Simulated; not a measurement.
# V(100) / 5.5 Å vacuum / Mo(100) under bias, part 2 of 2

Wanted: I(V), the biased transmission and the potential profile of V(100) / 5.5 Å vacuum / Mo(100).

unnamed code; plane-wave DFT, LDA, PAW files; density and current solved under bias between two reservoirs (Landauer), atoms on ideal sites; PAW set soft_1 (the session's first sound run).

So far. Step 2 (Under bias): The biased cycles converged, and the potential of a lead differs from one period to the next by at most 43 meV, within some hundredths of an eV as wanted.

### 4. The same junction, with changed settings: output.current_voltage.temperature = 400.0

The run is repeated with changed settings as a check of sensitivity.

This step: plane-wave DFT, LDA, PAW files; density and current solved under bias between two reservoirs (Landauer), atoms on ideal sites; changed: output.current_voltage.temperature = 400.0; PAW set soft_1.

Input file input.yaml:

```yaml
crystal:
  lattice:
    - [3.026, 0.0, 0.0]
    - [0.0, 3.026, 0.0]
    - [0.0, 0.0, 64.3191063787]
  atoms:
    - { symbol: V, position: [0.0, 0.0, 0.1088323578] }
    - { symbol: V, position: [0.5, 0.5, 0.1323556946] }
    - { symbol: V, position: [0.0, 0.0, 0.1558790314] }
    - { symbol: V, position: [0.5, 0.5, 0.1794023681] }
    - { symbol: V, position: [0.0, 0.0, 0.2029257049] }
    - { symbol: V, position: [0.5, 0.5, 0.2264490417] }
    - { symbol: V, position: [0.0, 0.0, 0.2499723784] }
    - { symbol: V, position: [0.5, 0.5, 0.2734957152] }
    - { symbol: V, position: [0.0, 0.0, 0.297019052] }
    - { symbol: V, position: [0.5, 0.5, 0.3205423887] }
    - { symbol: V, position: [0.0, 0.0, 0.3440657255] }
    - { symbol: V, position: [0.5, 0.5, 0.3675890623] }
    - { symbol: V, position: [0.0, 0.0, 0.391112399] }
    - { symbol: V, position: [0.5, 0.5, 0.4146357358] }
    - { symbol: V, position: [0.0, 0.0, 0.4381590726] }
    - { symbol: V, position: [0.5, 0.5, 0.4616824093] }
    - { symbol: Mo, position: [0.5, 0.5, 0.5471935476] }
    - { symbol: Mo, position: [0.0, 0.0, 0.5736530934] }
    - { symbol: Mo, position: [0.5, 0.5, 0.6001126391] }
    - { symbol: Mo, position: [0.0, 0.0, 0.6265721848] }
    - { symbol: Mo, position: [0.5, 0.5, 0.6530317306] }
    - { symbol: Mo, position: [0.0, 0.0, 0.6794912763] }
    - { symbol: Mo, position: [0.5, 0.5, 0.705950822] }
    - { symbol: Mo, position: [0.0, 0.0, 0.7324103678] }
    - { symbol: Mo, position: [0.5, 0.5, 0.7588699135] }
    - { symbol: Mo, position: [0.0, 0.0, 0.7853294592] }
    - { symbol: Mo, position: [0.5, 0.5, 0.811789005] }
    - { symbol: Mo, position: [0.0, 0.0, 0.8382485507] }
    - { symbol: Mo, position: [0.5, 0.5, 0.8647080964] }
    - { symbol: Mo, position: [0.0, 0.0, 0.8911676422] }
kpoints:
  mp_grid: { grid: [6, 6, 1] }
hamiltonian:
  xc: lda
  pseudopotentials: { kind: paw, paw: { folder: soft_1 }, xc_functional: pbe }
scf:
  occupations: { method: fermi_dirac, width: 0.1 }
  max_iter: 80
output:
  current_voltage:
    leads: [[7, 9], [22, 24]]
    bias: [0.3, -0.3, 0.6, -0.6]
    kmesh: [14, 14]
    de: 0.036
    electrode_ends: [15, 16]
    temperature: 400.0
  write_potential: true
  write_density: true
  volumetric_format: npy
```

Run with:

```
> dft run input.yaml --threads 4 --pin off --max-ram 15360MiB --backend cpu --events-out ev --progress --plain --runs-dir out
```

Numbers of over 12 decimals in the logs are rounded to 6 here.

Output:

```text
[...]
Crystal: 30 atoms, lattice volume = 588.949 Å³
Basis set: ecut = 420 eV, 11367 PW (Γ)
Bands: 243, of which v1, the nominal top of the filled ones, is band 202 counted from 1 (201 counted from 0)
Symmetry: 8 space group operations
[...]
k-points: 10 of 36
[...]
SCF iter   1: F=—  HF=-113611.828058 eV  |F-HF|=—  |Δ(HF+E_count)|=         —  Δρ=1.39e-1  dr2=2.43e4  ethr=3.10e-3  ⟨swp⟩=9.9  Hψ=10973  notcnv=0
[...]
SCF iter  19: F=-113557.010003 eV  HF=-113557.010003 eV  |F-HF|=9.88e-9  |Δ(HF+E_count)|=   1.28e-7  Δρ=1.17e-6  dr2=1.85e-8  ethr=2.48e-11  ⟨swp⟩=1.0  Hψ=5173  notcnv=0
SCF 1 converged in 19 iterations: F = -113557.010003 eV  dr2 = 1.85e-8
[...]
bias +0 V, iteration  1: dr2 4.22e-1 eV, mean Fermi level 12.6267 eV
bias +0 V, iteration  2: dr2 1.76e-3 eV, mean Fermi level 12.6273 eV
bias +0 V, iteration  3: dr2 9.30e-4 eV, mean Fermi level 12.6271 eV
bias +0 V, iteration  4: dr2 5.67e-5 eV, mean Fermi level 12.6276 eV
bias +0 V, iteration  5: dr2 4.20e-5 eV, mean Fermi level 12.6277 eV
bias +0 V, iteration  6: dr2 1.35e-5 eV, mean Fermi level 12.6278 eV
bias +0 V, iteration  7: dr2 4.46e-7 eV, mean Fermi level 12.6278 eV
bias +0 V, iteration  8: dr2 1.27e-8 eV, mean Fermi level 12.6278 eV
bias +0.3 V, iteration  1: dr2 5.03e2 eV, mean Fermi level 12.5862 eV
bias +0.3 V, iteration  2: dr2 4.08e1 eV, mean Fermi level 12.6155 eV
bias +0.3 V, iteration  3: dr2 1.81e0 eV, mean Fermi level 12.6227 eV
bias +0.3 V, iteration  4: dr2 2.35e-2 eV, mean Fermi level 12.6259 eV
bias +0.3 V, iteration  5: dr2 1.53e-3 eV, mean Fermi level 12.6263 eV
bias +0.3 V, iteration  6: dr2 1.45e-5 eV, mean Fermi level 12.6264 eV
bias +0.3 V, iteration  7: dr2 3.26e-5 eV, mean Fermi level 12.6264 eV
bias +0.3 V, iteration  8: dr2 6.74e-7 eV, mean Fermi level 12.6263 eV
bias +0.3 V, iteration  9: dr2 4.56e-7 eV, mean Fermi level 12.6263 eV
bias +0.3 V, iteration 10: dr2 1.15e-8 eV, mean Fermi level 12.6263 eV
bias -0.3 V, iteration  1: dr2 2.33e-1 eV, mean Fermi level 12.6294 eV
bias -0.3 V, iteration  2: dr2 1.65e-2 eV, mean Fermi level 12.6292 eV
bias -0.3 V, iteration  3: dr2 6.97e-5 eV, mean Fermi level 12.6290 eV
bias -0.3 V, iteration  4: dr2 1.69e-5 eV, mean Fermi level 12.6290 eV
bias -0.3 V, iteration  5: dr2 2.96e-5 eV, mean Fermi level 12.6290 eV
bias -0.3 V, iteration  6: dr2 9.71e-6 eV, mean Fermi level 12.6290 eV
bias -0.3 V, iteration  7: dr2 5.61e-7 eV, mean Fermi level 12.6290 eV
bias -0.3 V, iteration  8: dr2 4.35e-8 eV, mean Fermi level 12.6290 eV
bias +0.6 V, iteration  1: dr2 9.10e-1 eV, mean Fermi level 12.6288 eV
bias +0.6 V, iteration  2: dr2 1.32e-1 eV, mean Fermi level 12.6303 eV
bias +0.6 V, iteration  3: dr2 7.71e-3 eV, mean Fermi level 12.6304 eV
bias +0.6 V, iteration  4: dr2 8.21e-4 eV, mean Fermi level 12.6306 eV
bias +0.6 V, iteration  5: dr2 1.64e-3 eV, mean Fermi level 12.6302 eV
bias +0.6 V, iteration  6: dr2 3.38e-4 eV, mean Fermi level 12.6304 eV
bias +0.6 V, iteration  7: dr2 9.09e-6 eV, mean Fermi level 12.6305 eV
bias +0.6 V, iteration  8: dr2 1.55e-6 eV, mean Fermi level 12.6305 eV
bias +0.6 V, iteration  9: dr2 1.69e-7 eV, mean Fermi level 12.6305 eV
bias +0.6 V, iteration 10: dr2 4.89e-9 eV, mean Fermi level 12.6305 eV
bias -0.6 V, iteration  1: dr2 2.12e0 eV, mean Fermi level 12.6292 eV
bias -0.6 V, iteration  2: dr2 6.73e-1 eV, mean Fermi level 12.6324 eV
bias -0.6 V, iteration  3: dr2 3.10e-1 eV, mean Fermi level 12.6328 eV
bias -0.6 V, iteration  4: dr2 9.49e-3 eV, mean Fermi level 12.6328 eV
bias -0.6 V, iteration  5: dr2 2.24e-3 eV, mean Fermi level 12.6326 eV
bias -0.6 V, iteration  6: dr2 1.01e-3 eV, mean Fermi level 12.6325 eV
bias -0.6 V, iteration  7: dr2 1.75e-4 eV, mean Fermi level 12.6325 eV
bias -0.6 V, iteration  8: dr2 1.89e-5 eV, mean Fermi level 12.6325 eV
bias -0.6 V, iteration  9: dr2 9.63e-8 eV, mean Fermi level 12.6326 eV
transmission: 127 of 1224 steps passed
transmission: 247 of 1224 steps passed
[...]
transmission: 1224 of 1224 steps passed
[...]
SCF converged after 19 iterations
Free energy (F): -113557.010003 eV
[...]
Internal energy: -113555.640155 eV  (E = F + TS)
E sigma→0 (E₀):  -113556.325079 eV
Entropy (-TS):   -1.369847 eV (-45.662 meV/atom)
Fermi energy:    12.625358 eV
[...]
--- Band table (eV; the first three rows and the last of 10) ---
  k-point 0: bands = [... 198 lower, 12.9834, 12.9846, 12.9846, 12.9965, 12.9965, 13.0075, 13.0275, 13.0275, ... 37 higher]
  k-point 1: bands = [... 198 lower, 12.7222, 12.7228, 12.7576, 12.7699, 12.7774, 12.7991, 12.8791, 12.8874, ... 37 higher]
  k-point 2: bands = [... 198 lower, 12.5832, 12.6096, 12.6150, 12.6173, 12.7133, 12.7198, 12.7260, 12.7308, ... 37 higher]
  k-point 9: bands = [... 198 lower, 13.4706, 13.4706, 13.6119, 13.6119, 13.9506, 13.9506, 14.1285, 14.1422, ... 37 higher]
--- Current–voltage curve ---
[...]
electrodes : end at 29.69 and 35.19 Å
  density    : 452 bands, filled at a thermal energy of 1.000e-1 eV; current at 400 K
[...]
-0.3    -1.8776e-6          -1.1354e-6           -1.8830e-6       3.3118e-9     -0.292          -3.40e-3           38.4   8
[...]
-0.6    -3.8204e-6          -2.5671e-6           -3.8134e-6       4.5334e-8     -0.580          -4.52e-3           38.9   9
  At 0 V the conductance is 6.8182e-6 S, 7.4461e13 S/m².
```

It took 36 min on 4 threads of Arm Neoverse V1, shared host; peak memory 6.1 GiB.

Numbers from this step:

```
conductance at 0 V                        : 7.45e13 S/m²
conductance at 0 V per cell               : 0.08800 G₀
current at 0.3 V                          : 1.94e-6 A
current at -0.3 V                         : -1.88e-6 A
current at 0.6 V                          : 3.90e-6 A
current at -0.6 V                         : -3.82e-6 A
I/V at the lowest positive bias, per cell : 0.08356 G₀
```

Cell area 9.157 Å². Table of current through one cell, I by bias:

| bias (V) | current through one cell, I (μA) |
| --- | --- |
| -0.600 | -3.82 |
| -0.300 | -1.88 |
| 0.000 | 0 |
| 0.300 | 1.94 |
| 0.600 | 3.90 |

Curves for up to five of the biases; the window between the two Fermi levels is ±V/2. Transmission per spin, zone mean against energy, zero at the mean Fermi level; read off at these points:

| energy (eV) | 0 V | 0.3 V | -0.3 V | 0.6 V | -0.6 V |
| --- | --- | --- | --- | --- | --- |
| -0.648 | - | - | - | 0.00958 | 0.0635 |
| -0.540 | - | - | - | 0.00938 | 0.0431 |
| -0.468 | - | 0.0517 | 0.0512 | 0.0123 | 0.0345 |
| -0.360 | 0.0557 | 0.0293 | 0.0591 | 0.0367 | 0.0420 |
| -0.288 | 0.0444 | 0.0696 | 0.0386 | 0.0280 | 0.0522 |
| -0.180 | 0.0278 | 0.0356 | 0.0553 | 0.0606 | 0.0667 |
| -0.108 | 0.0630 | 0.0235 | 0.0581 | 0.0632 | 0.0743 |
| 0.000 | 0.0895 | 0.101 | 0.0911 | 0.0575 | 0.0777 |
| 0.108 | 0.119 | 0.110 | 0.0986 | 0.113 | 0.0626 |
| 0.180 | 0.123 | 0.143 | 0.0462 | 0.109 | 0.0894 |
| 0.216 | 0.145 | 0.141 | 0.0522 | 0.126 | 0.113 |
| 0.288 | 0.0882 | 0.145 | 0.100 | 0.130 | 0.160 |
| 0.360 | 0.0579 | 0.145 | 0.151 | 0.142 | 0.147 |
| 0.468 | - | 0.0828 | 0.144 | 0.180 | 0.156 |
| 0.540 | - | - | - | 0.153 | 0.158 |
| 0.648 | - | - | - | 0.133 | 0.154 |

Table of open channels of the leads at 0 V, zone mean by energy, zero at the Fermi level:

| energy (eV) | channels left | channels right |
| --- | --- | --- |
| -0.360 | 2.46 | 1.64 |
| -0.324 | 2.65 | 1.60 |
| -0.288 | 2.77 | 1.58 |
| -0.252 | 2.87 | 1.60 |
| -0.216 | 2.93 | 1.72 |
| -0.180 | 2.93 | 1.70 |
| -0.144 | 2.81 | 1.60 |
| -0.108 | 2.69 | 1.60 |
| -0.072 | 2.73 | 1.68 |
| -0.036 | 2.55 | 1.63 |
| 0.000 | 2.42 | 1.62 |
| 0.036 | 2.32 | 1.60 |
| 0.072 | 2.28 | 1.74 |
| 0.108 | 2.28 | 1.74 |
| 0.144 | 2.28 | 1.68 |
| 0.180 | 1.99 | 1.70 |
| 0.216 | 1.91 | 1.66 |
| 0.252 | 1.83 | 1.79 |
| 0.288 | 1.73 | 2.03 |
| 0.324 | 1.59 | 2.11 |
| 0.360 | 1.42 | 2.13 |

Hartree potential energy less that at 0 V, planar mean against z:

| z (Å) | 0.3 V (eV) | -0.3 V (eV) | 0.6 V (eV) | -0.6 V (eV) |
| --- | --- | --- | --- | --- |
| 0 | -0.00135 | 5.6e-4 | 0.00344 | 0.00111 |
| 5 | 0.144 | -0.144 | 0.293 | -0.287 |
| 10 | 0.148 | -0.149 | 0.303 | -0.295 |
| 15 | 0.148 | -0.148 | 0.301 | -0.294 |
| 20 | 0.141 | -0.147 | 0.290 | -0.292 |
| 25 | 0.141 | -0.147 | 0.286 | -0.292 |
| 30 | 0.134 | -0.126 | 0.266 | -0.179 |
| 35 | -0.135 | 0.128 | -0.281 | 0.174 |
| 40 | -0.132 | 0.143 | -0.269 | 0.283 |
| 45 | -0.143 | 0.149 | -0.281 | 0.298 |
| 50 | -0.150 | 0.150 | -0.294 | 0.303 |
| 55 | -0.152 | 0.151 | -0.298 | 0.305 |
| 60 | -0.131 | 0.131 | -0.256 | 0.262 |

With the changed settings the conductance at 0 V moves by -0.24 % from the earlier run's 7.5e13 S/m².

### 5. Summary of results

```
conductance at 0 V        : 7.5e13 S/m²
current density at -0.6 V : -4.18e13 A/m²
current density at -0.3 V : -2.08e13 A/m²
current density at 0.3 V  : 2.08e13 A/m²
current density at 0.6 V  : 4.25e13 A/m²
voltage drop at 0.6 V     : 0.562 V
```

**Reading.** The junction passes 4.2e13 A/m² at 0.6 V and has a conductance of 7.5e13 S/m² at 0 V. With 0.088 G0 per surface cell the junction lies between tunnelling and contact. 93.6 % of the bias falls between the cuts in the two leads at 0.6 V, the rest at the reservoirs. From 0.3 to 0.6 V in size, I/V changes by a factor of 1.0 on the positive branch (near linear) and 1.0 on the negative one (near linear). On every other k-point the current differs by up to 40 % (at -0.3 V), so the mesh isn't converged. Mo(100) is compressed by 3.8 % in plane to fit V(100), at its own atomic volume.

[Logs are printed without paths, hosts, clocks, repeated set-up lines and the standing remarks that a program may print on its own settings, such as how far it seeks lower states.]

[Hosts, paths, dates, database ids (printed as entryN), source tags and the programs' standing remarks are cut or masked in the printed files.]
